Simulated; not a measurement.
# Minibands of MgI2/CdBr2 superlattices, part 2 of 4

How do the layer thicknesses change the gap of MgI2/CdBr2? The crystals are MgI2 1T layers and CdBr2 1T layers, on a common net of side 4.0 Å (-3.9 % and +0.0 % against typed lattice constants near PBE's). Layer spacings come from each crystal relaxed along the normal on that net, and the joins take the mean spacing. The stacks are then relaxed. The first steps treat the bulk crystals alone. r2SCAN has lattice constants of its own, so the true strain differs.

r2SCAN+D3(BJ) DFT, plane waves, PAW files (the session's first sound run).

So far, gap on path (eV): step 3 (band edges, strain -0.0385, crystal MgI2 1T layers) 4.03.

### 4. Relaxing along the normal, strain 0, crystal CdBr2 1T layers

This step: r2SCAN+D3(BJ) DFT, plane waves, PAW files.

System of this step: CdBr2. Symmetry: P-3m1, No. 164, trigonal system. The conventional cell has a = 4.000 Å, b = 4.000 Å, c = 6.270 Å, α = 90.00°, β = 90.00°, γ = 120.00°. Nearest to Br lie 3 Cd at 2.78 Å. Nearest to Cd lie 6 Br at 2.78 Å. Farther neighbours and most contacts between anions are not listed.

The crystal is held to the common net and relaxed along the normal.

The input, input.yaml:

```yaml
crystal:
  lattice:
    - [4.0, 0.0, 0.0]
    - [-2.0, 3.4641016151, 0.0]
    - [0.0, 0.0, 6.27]
  atoms:
    - { symbol: Br, position: [0.3333333333, 0.6666666667, 0.0] }
    - { symbol: Cd, position: [0.0, 0.0, 0.2472089314] }
    - { symbol: Br, position: [0.6666666667, 0.3333333333, 0.4944178628] }
kpoints:
  mp_grid: { grid: [8, 8, 4] }
scf:
  occupations: { method: fixed }
  max_iter: 120
hamiltonian:
  xc: r2scan
  dispersion: d3bj
output: {}
relax:
  f_tol: 0.01
  max_steps: 40
  cell: { fix: [a, b, angles] }
```

Started as:

```console
> dft run input.yaml --threads 4 --pin off --max-ram 10240MiB --backend cpu --events-out ev --progress --plain --runs-dir out
```

Numbers of over 12 decimals in the logs are rounded to 6 here.

Log:

```text
[...]
Crystal: 3 atoms, lattice volume = 86.880 Å³
Basis set: ecut = 500 eV, 2225 PW (Γ), exchange–correlation on 120×120×192 points (64 copies of the dense FFT grid, shifted against one another)
Bands: 21, of which v1, the nominal top of the filled ones, is band 17 counted from 1 (16 counted from 0)
Symmetry: 12 space group operations
[...]
k-points: 35 of 256
[...]
SCF iter   1: F=—  HF=-13857.465951 eV  |F-HF|=—  |Δ(HF+E_count)|=         —  Δρ=4.99e-3  dr2=2.70e-2  dr2_τ=1.99e-2  ethr=1.77e-3  ⟨swp⟩=5.2  Hψ=3028  notcnv=0  defer=69
[...]
SCF iter   6: F=-13857.475038 eV  HF=-13857.475038 eV  |F-HF|=2.14e-8  |Δ(HF+E_count)|=   1.44e-7  Δρ=1.13e-5  dr2=6.99e-8  dr2_τ=6.84e-9  ethr=2.94e-10  ⟨swp⟩=5.3  Hψ=3050  notcnv=0
SCF 1 converged in 6 iterations: F = -13857.475038 eV  dr2 = 6.99e-8
[...]
relax step   1: F+E_penalty+E_count = -13857.47503847 eV  Δ(F+E_penalty+E_count) = +0.000e0 eV  max|allowed force component| = 4.976e-2 eV/Å  Δτ_max = 0.0000 Å  P = +0.098 GPa  Ω = 86.880 Å³  fix = [a, b, alpha, beta, gamma]  reactions: a -0.001, b -0.001 GPa  (6 SCF iters, dr2 threshold 1.00e-7 eV, accepted)
Crystal: 3 atoms, lattice volume = 86.929 Å³
[...]
SCF iter   5: F=-13857.474824 eV  HF=-13857.474824 eV  |F-HF|=2.98e-8  |Δ(HF+E_count)|=   3.31e-7  Δρ=5.70e-6  dr2=2.34e-8  dr2_τ=7.63e-10  ethr=6.42e-10  ⟨swp⟩=5.0  Hψ=2794  notcnv=0
SCF 2 converged in 5 iterations: F = -13857.474824 eV  dr2 = 2.34e-8
relax step   2: F+E_penalty+E_count = -13857.47482404 eV  Δ(F+E_penalty+E_count) = +2.144e-4 eV  max|allowed force component| = 6.218e-2 eV/Å  Δτ_max = 0.0166 Å  P = -0.312 GPa  Ω = 86.929 Å³  energy of the carried Pulay correction = -1.261e-5 eV  fix = [a, b, alpha, beta, gamma]  (5 SCF iters, dr2 threshold 2.18e-7 eV, rejected (line search))
Crystal: 3 atoms, lattice volume = 87.040 Å³
Basis set: ecut = 500 eV, 2237 PW (Γ), exchange–correlation on 120×120×192 points (64 copies of the dense FFT grid, shifted against one another)
[...]
SCF iter   8: F=-13857.475427 eV  HF=-13857.475427 eV  |F-HF|=0.00e0  |Δ(HF+E_count)|=  6.91e-11  Δρ=5.40e-8  dr2=3.85e-12  dr2_τ=4.14e-13  ethr=1.00e-12  ⟨swp⟩=6.5  Hψ=3568  notcnv=0
SCF 3 converged in 8 iterations: F = -13857.475427 eV  dr2 = 3.85e-12
relax step   3: F+E_penalty+E_count = -13857.47542651 eV  Δ(F+E_penalty+E_count) = -3.880e-4 eV  max|allowed force component| = 4.900e-4 eV/Å  Δτ_max = 0.0055 Å  P = -0.109 GPa  Ω = 87.040 Å³  energy of the carried Pulay correction = -4.081e-5 eV  fix = [a, b, alpha, beta, gamma]  reactions: a -0.177, b -0.177 GPa  (8 SCF iters, accepted)
[...]
SCF iter   1: F=—  HF=-13857.475470 eV  |F-HF|=—  |Δ(HF+E_count)|=         —  Δρ=3.81e-6  dr2=1.88e-9  dr2_τ=1.50e-8  ethr=3.78e-7  ⟨swp⟩=4.3  Hψ=5319  notcnv=0  defer=69
eigensolver tolerance schedule: the retry pair's looser diagonalisation over-reported the residual by 68179.56 of it (diagonalisation noise at an unbounded share of the residual, at the tolerance the schedule requests for it); recorded, not acted on — ethr = c·dr2/N_el stays at c = 1.0e-1
[...]
SCF iter   2: F=—  HF=-13857.475473 eV  |F-HF|=—  |Δ(HF+E_count)|=   3.72e-6  Δρ=1.97e-6  dr2=5.06e-10  dr2_τ=9.44e-10  ethr=5.54e-12  ⟨swp⟩=4.3  Hψ=2244  notcnv=0  defer=69
[...]
SCF iter   4: F=-13857.475473 eV  HF=-13857.475473 eV  |F-HF|=9.09e-12  |Δ(HF+E_count)|=  1.60e-10  Δρ=2.32e-7  dr2=8.64e-12  dr2_τ=1.00e-11  ethr=1.00e-12  ⟨swp⟩=6.7  Hψ=3592  notcnv=0
SCF 4 converged in 4 iterations: F = -13857.475473 eV  dr2 = 8.64e-12
relax step   4: F+E_penalty+E_count = -13857.47547331 eV  Δ(F+E_penalty+E_count) = -4.680e-5 eV  max|allowed force component| = 4.877e-4 eV/Å  Δτ_max = 0.0000 Å  P = -0.109 GPa  Ω = 87.040 Å³  fix = [a, b, alpha, beta, gamma]  reactions: a -0.176, b -0.176 GPa  stress off target by 2.61e-2 GPa on what of the cell is left free  SCF on the basis re-selected at this cell (its energy is not comparable with the rows above)  (4 SCF iters)
[...]
SCF converged after 4 iterations
Free energy (F): -13857.475473 eV
[...]
Internal energy: -13857.475473 eV  (E = F + TS)
E sigma→0 (E₀):  -13857.475473 eV
Fermi energy:    3.733603 eV
[...]
--- Forces (eV/Å), atoms counted from 1 ---
  atom   1  Br     0.00000000     0.00000000     0.00048772
  atom   2  Cd     0.00000000     0.00000000     0.00000000
  atom   3  Br    -0.00000000    -0.00000000    -0.00048772
  max |Σ_I F_I| component: 5.42e-20 eV/Å
--- Stress (GPa, compression-positive) ---
       -0.176337       0.000000      -0.000000
        0.000000      -0.176337       0.000000
       -0.000000       0.000000       0.026051
  P = ⅓ Tr σ = -0.1089 GPa (-1.089 kbar)
--- Relaxed structure (3 steps of the walk, 2 accepted, 1 SCFs on fresh bases) ---
[...]
cell:  # Å, volume = 87.0395 Å³
    - [4.000000, 0, 0]
    - [-2.000000, 3.464102, 0]
    - [0, 0, 6.281537]
  atoms:
    - { symbol: Br, position: [0.333333, 0.666667, -0.000872215] }
    - { symbol: Cd, position: [0, 0.0, 0.2472089314] }
    - { symbol: Br, position: [0.666667, 0.333333, 0.495290] }
```

Wall time 2.9 s (4 threads of AMD EPYC 9R45, shared host); peak memory 0.69 GiB.

Step by step:

```
step  energy less that of the first step (eV)  largest force component (eV/Å)  pressure (GPa)  volume (Å³)
   1                                   0.0000                          0.0498            0.10        86.88
   2                                   0.0002                          0.0622           -0.31        86.93
   3                                  -0.0004                          0.0005           -0.11        87.04
  4*                                  -0.0004                          0.0005           -0.11        87.04
```

Relaxation steps marked * repeat the geometry before them on a plane-wave basis chosen anew for their cell, so energy and pressure can jump there. Relaxation step 2 was tried and not accepted.

Forces are held to the 12 operations that the run works with; a distortion that breaks them can't arise in this run.

```
conventional cell, symmetrised  before  after  change
                         a (Å)   4.000  4.000  -0.0 %
                         b (Å)   4.000  4.000  -0.0 %
                         c (Å)   6.270  6.282  +0.2 %
              volume (Å³/atom)   28.96  29.01  +0.2 %
```

Final coordinates:

```xyz
3
Lattice="4.0000 0.0000 0.0000 -2.0000 3.4641 0.0000 0.0000 0.0000 6.2815" Properties=species:S:1:pos:R:3 pbc="T T T"
Br    0.0000    2.3094   -0.0055
Cd    0.0000    0.0000    1.5529
Br    2.0000    1.1547    3.1112
```

This step gave:

```yaml
free_energy: -13857.4755 eV
fermi_energy: 3.734 eV
pressure: -0.1089 GPa
```

### 5. The bulk crystal and its band edges, strain 0, crystal CdBr2 1T layers

This step: r2SCAN DFT, plane waves, PAW files.

The band edges of the next crystal.

The input, input.yaml:

```yaml
crystal:
  lattice:
    - [4.0, 0.0, 0.0]
    - [-2.0, 3.4641016151, 0.0]
    - [0.0, 0.0, 6.281537302]
  atoms:
    - { symbol: Br, position: [0.3333333333, 0.6666666667, -0.0008722145] }
    - { symbol: Cd, position: [0.0, 0.0, 0.2472089314] }
    - { symbol: Br, position: [0.6666666667, 0.3333333333, 0.4952900773] }
kpoints:
  mp_grid: { grid: [8, 8, 4] }
  band_path: { path: [VBM, CBM], npoints: 24 }
scf:
  occupations: { method: fixed }
  max_iter: 120
hamiltonian:
  xc: r2scan
output:
  eigenvalues: true
checkpoint:
  write: CdBr2.run
  compress: false
  write_wavefunctions: false
```

Log:

```text
[...]
Crystal: 3 atoms, lattice volume = 87.040 Å³
Basis set: ecut = 500 eV, 2237 PW (Γ), exchange–correlation on 120×120×192 points (64 copies of the dense FFT grid, shifted against one another)
Bands: 21, of which v1, the nominal top of the filled ones, is band 17 counted from 1 (16 counted from 0)
Symmetry: 12 space group operations
[...]
k-points: 35 of 256
[...]
SCF iter   1: F=—  HF=-13857.078416 eV  |F-HF|=—  |Δ(HF+E_count)|=         —  Δρ=5.00e-3  dr2=2.75e-2  dr2_τ=1.99e-2  ethr=1.77e-3  ⟨swp⟩=5.1  Hψ=3020  notcnv=0  defer=69
[...]
SCF iter   6: F=-13857.087171 eV  HF=-13857.087171 eV  |F-HF|=7.44e-9  |Δ(HF+E_count)|=   1.96e-7  Δρ=1.10e-5  dr2=6.91e-8  dr2_τ=9.31e-9  ethr=2.94e-10  ⟨swp⟩=5.4  Hψ=3521  notcnv=0
SCF 1 converged in 6 iterations: F = -13857.087171 eV  dr2 = 6.91e-8
[...]
SCF converged after 6 iterations
Free energy (F): -13857.087171 eV
[...]
Internal energy: -13857.087171 eV  (E = F + TS)
E sigma→0 (E₀):  -13857.087171 eV
Fermi energy:    3.733589 eV
[...]
--- Band table (eV; the first three rows and the last of 35) ---
  k-point 0: bands = [... 13 lower, 3.3037, 3.5976, 3.5976, 3.6300, 7.2235, 9.7903, 12.6418, 12.6418]
  k-point 1: bands = [... 13 lower, 3.2393, 3.2393, 3.6715, 3.6715, 7.8056, 9.7970, 12.5364, 12.5364]
  k-point 2: bands = [... 13 lower, 3.1919, 3.1919, 3.7285, 3.7285, 8.3964, 9.7386, 12.4403, 12.4403]
  k-point 34: bands = [... 13 lower, 1.4536, 1.8747, 3.5566, 3.6305, 8.8582, 11.2805, 11.6959, 13.0918]
```

The job ended after 2.5 s (4 threads; peak memory 0.61 GiB; 8.9 s of CPU time).

Numbers from this step:

```
free energy         : -13857.0872 eV
gap on the k-mesh   : 3.490 eV
gap on path         : 3.490 eV, by band count; negative where bands overlap
edge places on path : 0, 0.3328 1/A along the path
```

The electronic bands at the labelled points (eV, zero at the Fermi level (highest filled level under fixed occupations); v1 is the highest filled band, c1 the lowest empty one):

```
  point     v4     v3     v2     v1    c1    c2
    VBM  -0.72  -0.66  -0.23   0.00  4.47  6.63
halfway  -0.55  -0.33  -0.13  -0.06  3.81  6.23
    CBM  -0.43  -0.14  -0.14  -0.10  3.49  6.06
```

The searched edges give 3.49 eV, as on the mesh.

### 6. Relaxation, stack MgI2 3 / CdBr2 3, atomic layers of each crystal 3×3

This step: r2SCAN+D3(BJ) DFT, plane waves, PAW files.

System of this step: MgI2 (3) / CdBr2 (3). The cell holds 6 atoms: 2 I, 1 Mg, 2 Br and 1 Cd. Its edges and angles: a = 4.000 Å, b = 4.000 Å, c = 13.315 Å, α = 90.0°, β = 90.0°, γ = 120.0°. Regions: 0: MgI2, 3 atoms (2 I and 1 Mg); 1: CdBr2, 3 atoms (2 Br and 1 Cd). The structure's axis is c.

The stack is relaxed at a fixed cell, since the spacings at the joins were only estimated. The total length stays as laid.

The input, input.yaml:

```yaml
crystal:
  lattice:
    - [4.0, 0.0, 0.0]
    - [-2.0, 3.4641016151, 0.0]
    - [0.0, 0.0, 13.3152371427]
  atoms:
    - { symbol: I, position: [0.3333333333, 0.6666666667, 0.0] }
    - { symbol: Mg, position: [0.0, 0.0, 0.1290529424] }
    - { symbol: I, position: [0.6666666667, 0.3333333333, 0.2581058848] }
    - { symbol: Br, position: [0.3333333333, 0.6666666667, 0.5120192797] }
    - { symbol: Cd, position: [0.0, 0.0, 0.6290529424] }
    - { symbol: Br, position: [0.6666666667, 0.3333333333, 0.746086605] }
kpoints:
  mp_grid: { grid: [8, 8, 2] }
scf:
  occupations: { method: fixed }
  max_iter: 120
hamiltonian:
  xc: r2scan
  dispersion: d3bj
output:
  eigenvalues: false
  forces: true
relax:
  f_tol: 0.02
  max_steps: 40
```

Log:

```text
[...]
settings of this run that can trade accuracy for cost: output.eigenvalues: false. Do not mix this run's numbers with those of runs without the same settings; the input reference describes each key
[...]
Crystal: 6 atoms, lattice volume = 184.501 Å³
Basis set: ecut = 500 eV, 4711 PW (Γ), exchange–correlation on 120×120×400 points (64 copies of the dense FFT grid, shifted against one another)
Bands: 47, of which v1, the nominal top of the filled ones, is band 39 counted from 1 (38 counted from 0)
Symmetry: 12 space group operations
[...]
k-points: 20 of 128
[...]
SCF iter   1: F=—  HF=-30843.931093 eV  |F-HF|=—  |Δ(HF+E_count)|=         —  Δρ=4.69e-3  dr2=6.19e-2  dr2_τ=2.28e-2  ethr=1.77e-3  ⟨swp⟩=6.1  Hψ=3157  notcnv=0  defer=118
[...]
SCF iter   6: F=-30843.975330 eV  HF=-30843.975331 eV  |F-HF|=1.86e-7  |Δ(HF+E_count)|=   2.55e-6  Δρ=2.65e-5  dr2=1.13e-6  dr2_τ=4.87e-8  ethr=1.28e-8  ⟨swp⟩=5.0  Hψ=3220  notcnv=0
SCF 1 converged in 6 iterations: F = -30843.975330 eV  dr2 = 1.13e-6
[...]
relax step   1: F+E_penalty+E_count = -30843.97533033 eV  Δ(F+E_penalty+E_count) = +0.000e0 eV  max|allowed force component| = 3.975e-3 eV/Å  Δτ_max = 0.0000 Å  (6 SCF iters, dr2 threshold 1.00e-5 eV, accepted)
[...]
SCF iter   3: F=-30843.975331 eV  HF=-30843.975331 eV  |F-HF|=5.01e-8  |Δ(HF+E_count)|=   1.76e-7  Δρ=4.38e-6  dr2=4.87e-8  dr2_τ=1.28e-9  ethr=1.28e-10  ⟨swp⟩=4.6  Hψ=2954  notcnv=0
SCF 2 converged in 3 iterations: F = -30843.975331 eV  dr2 = 4.87e-8
relax step   2: F+E_penalty+E_count = -30843.97533078 eV  Δ(F+E_penalty+E_count) = -4.582e-7 eV  max|allowed force component| = 4.065e-3 eV/Å  Δτ_max = 0.0000 Å  (3 SCF iters, accepted)
[...]
SCF iter   2: F=-30843.975331 eV  HF=-30843.975331 eV  |F-HF|=2.31e-8  |Δ(HF+E_count)|=   3.23e-8  Δρ=2.91e-6  dr2=2.18e-8  dr2_τ=4.02e-10  ethr=6.24e-11  ⟨swp⟩=4.0  Hψ=2306  notcnv=0
SCF 3 converged in 2 iterations: F = -30843.975331 eV  dr2 = 2.18e-8
SCF converged after 2 iterations
Free energy (F): -30843.975331 eV
[...]
Internal energy: -30843.975331 eV  (E = F + TS)
E sigma→0 (E₀):  -30843.975331 eV
Fermi energy:    5.130011 eV
[...]
--- Forces (eV/Å), atoms counted from 1 ---
  atom   1  I     -0.00000000     0.00000000     0.00408242
  atom   2  Mg    -0.00000000     0.00000000     0.00000000
  atom   3  I     -0.00000000    -0.00000000    -0.00408242
  atom   4  Br    -0.00000000     0.00000000    -0.00195033
  atom   5  Cd    -0.00000000     0.00000000     0.00000000
  atom   6  Br    -0.00000000    -0.00000000     0.00195033
  max |Σ_I F_I| component: 4.16e-17 eV/Å
--- Relaxed structure (2 steps of the walk, 2 accepted, 0 SCFs on fresh bases) ---
  F+E_penalty+E_count = -30843.97533078 eV   max|allowed force component| = 4.065e-3 eV/Å
  atoms:
    - { symbol: I, position: [0.333333, 0.666667, -1.666665879381431e-11] }
    - { symbol: Mg, position: [0.0, 0.0, 0.129053] }
    - { symbol: I, position: [0.666667, 0.333333, 0.258106] }
    - { symbol: Br, position: [0.333333, 0.666667, 0.512019] }
    - { symbol: Cd, position: [0.0, 0.0, 0.629053] }
    - { symbol: Br, position: [0.666667, 0.333333, 0.746087] }
[...]
```

Elapsed: 3.2 s, on 4 threads; peak memory 1 GiB; 12 s of CPU time.

No atom moved by 0.005 Å in the relaxation.

This step gave:

```
free energy  : -30843.9753 eV
Fermi energy : 5.130 eV
```

The largest force component on a free atom ends at 0.0041 eV/Å.

### 7. Band edges of the superlattice, atomic layers of each crystal 3×3

This step: r2SCAN DFT, plane waves, PAW files.

The band edges of this cell are searched, off the mesh as well. The next step's energy window follows from its gap.

Changes to input.yaml since step 6:

```diff
@@ -14,2 +14,3 @@
   mp_grid: { grid: [8, 8, 2] }
+  band_path: { path: [VBM, CBM], npoints: 24 }
 scf:
@@ -19,8 +20,7 @@
   xc: r2scan
-  dispersion: d3bj
 output:
-  eigenvalues: false
-  forces: true
-relax:
-  f_tol: 0.02
-  max_steps: 40
+  eigenvalues: true
+  write_potential: true
+  write_density: true
+  volumetric_format: npy
+  elf: true
```

Log:

```text
[...]
Crystal: 6 atoms, lattice volume = 184.501 Å³
Basis set: ecut = 500 eV, 4711 PW (Γ), exchange–correlation on 120×120×400 points (64 copies of the dense FFT grid, shifted against one another)
Bands: 47, of which v1, the nominal top of the filled ones, is band 39 counted from 1 (38 counted from 0)
Symmetry: 12 space group operations
[...]
k-points: 20 of 128
[...]
SCF iter   1: F=—  HF=-30843.088492 eV  |F-HF|=—  |Δ(HF+E_count)|=         —  Δρ=4.69e-3  dr2=6.19e-2  dr2_τ=2.28e-2  ethr=1.77e-3  ⟨swp⟩=6.1  Hψ=3157  notcnv=0  defer=118
[...]
SCF iter   7: F=-30843.132731 eV  HF=-30843.132730 eV  |F-HF|=1.40e-8  |Δ(HF+E_count)|=   2.42e-7  Δρ=7.14e-6  dr2=8.16e-8  dr2_τ=7.89e-9  ethr=1.28e-10  ⟨swp⟩=14.5  Hψ=5842  notcnv=0
SCF 1 converged in 7 iterations: F = -30843.132731 eV  dr2 = 8.16e-8
[...]
SCF converged after 7 iterations
Free energy (F): -30843.132731 eV
[...]
Internal energy: -30843.132731 eV  (E = F + TS)
E sigma→0 (E₀):  -30843.132731 eV
Fermi energy:    5.130121 eV
[...]
--- Band table (eV; the first three rows and the last of 20) ---
  k-point 0: bands = [... 35 lower, 4.8510, 4.8510, 5.1290, 5.1290, 7.8897, 9.9769, 10.6154, 10.8982, ... 4 higher]
  k-point 1: bands = [... 35 lower, 4.8496, 4.8496, 5.1301, 5.1301, 8.0762, 9.8561, 10.5803, 10.8986, ... 4 higher]
  k-point 2: bands = [... 35 lower, 4.4312, 4.5269, 4.6496, 5.0491, 8.3298, 10.5285, 10.8680, 11.5034, ... 4 higher]
  k-point 19: bands = [... 35 lower, 3.4195, 3.5644, 3.8944, 4.0811, 8.8507, 9.8979, 11.6017, 11.8361, ... 4 higher]
```

Elapsed: 5.8 s, on 4 threads; peak memory 1 GiB.

Numbers from this step:

| Quantity | Value |
| --- | --- |
| free energy | -30843.1327 eV |
| gap on the k-mesh | 2.760 eV |
| gap on path | 2.760 eV, by band count; negative where bands overlap |
| edge places on path | 0, 0.2359 1/A along the path |

The electronic bands at the labelled points (eV, zero at the Fermi level (highest filled level under fixed occupations); v1 is the highest filled band, c1 the lowest empty one):

```
  point     v4     v3    v2    v1    c1    c2    c3    c4
    VBM  -0.28  -0.28  0.00  0.00  2.95  4.73  5.45  5.77
halfway  -0.28  -0.28  0.00  0.00  2.85  4.79  5.47  5.77
    CBM  -0.28  -0.28  0.00  0.00  2.76  4.85  5.49  5.77
```

ELF in the ca plane at fractional y = 0.000, with atoms of Mg and Cd within 0.2 Å of it. It is the smooth field of the valence electrons, not physical close to the nuclei.

Ten even steps from '0' (0.00) to '9' (0.86), each cell a mean:
```
00024440010000000000125786310000000000
33102210333210000011113554211100000112
77520014776642000244311221124431001356
88851147888874001577742111367763002688
88862147888885102789873102688874003788
88862147888885103789874102689985003788
88862147888884002688862101578874003788
88741026887762001456521111246652001567
55301102554321000122112343112210000234
11014430111000000000124675310000000001
00033341000000000000136997410000000000
```
Columns run along c (13.3 Å), rows up along a (4.0 Å). Atoms in or near the plane, at fractional coordinates: Mg at (0.13, 0.00), Cd at (0.63, 0.00).

Electrostatic potential energy in the ca plane at fractional y = 0.000, with atoms of Mg and Cd within 0.2 Å of it. With pseudopotentials it is smooth inside the atoms' cores, unlike the true potential.

Values in eV, 6 rows by 16 columns, each cell a mean:
```
  7 -12 -20   3  10  11  11  11   6 -14 -19   0  10  11  11  10
  7   4   2   7   8  10  11  10   8   2  -1   7   9  11  11   9
  4   8   8   6   3   9  11   9   6   8   8   7   7  11  10   5
  5   8   8   6   5   9  11   9   7   8   7   7   8  11  10   6
  8   0  -3   6   9  11  11  10   8  -3  -7   5  10  11  11  10
  7 -15 -23   1  10  11  11  11   6 -17 -22  -1  10  11  11  11
```
Columns run along c (13.3 Å; values clipped at the 3rd and 97th percentile), rows up along a (4.0 Å). Atoms in or near the plane, at fractional coordinates: Mg at (0.13, 0.00), Cd at (0.63, 0.00).

Valence density in the ca plane at fractional y = 0.000, with atoms of Mg and Cd within 0.2 Å of it. It is the smooth field of the valence electrons, not physical close to the nuclei.

Ten steps, logarithmic in the rise over the least value, from '0' (0 e/Å³) to '9' (23 e/Å³), each cell a mean:
```
00048861000000000000036897410000000000
00013420000000000000014665210000000000
11000000111000000000011222110000000000
11100001111100000011111000111100000011
21100001122110000011110000111110000011
21110001122110000011110000111110000012
11100001111100000011110000111100000011
11100001111100000001111111111000000001
00001210000000000000013453110000000000
00026741000000000000025786310000000000
00159971000000000000037998410000000000
```
Columns run along c (13.3 Å), rows up along a (4.0 Å). Atoms in or near the plane, at fractional coordinates: Mg at (0.13, 0.00), Cd at (0.63, 0.00).

The searched edges give 2.76 eV, as on the mesh.

(Continued in part 3 of 4.)

[Logs are printed without paths, hosts, clocks, repeated set-up lines and the standing remarks that a program may print on its own settings, such as how far it seeks lower states.]

[Hosts, paths, dates, database ids (printed as entryN), source tags and the programs' standing remarks are cut or masked in the printed files.]
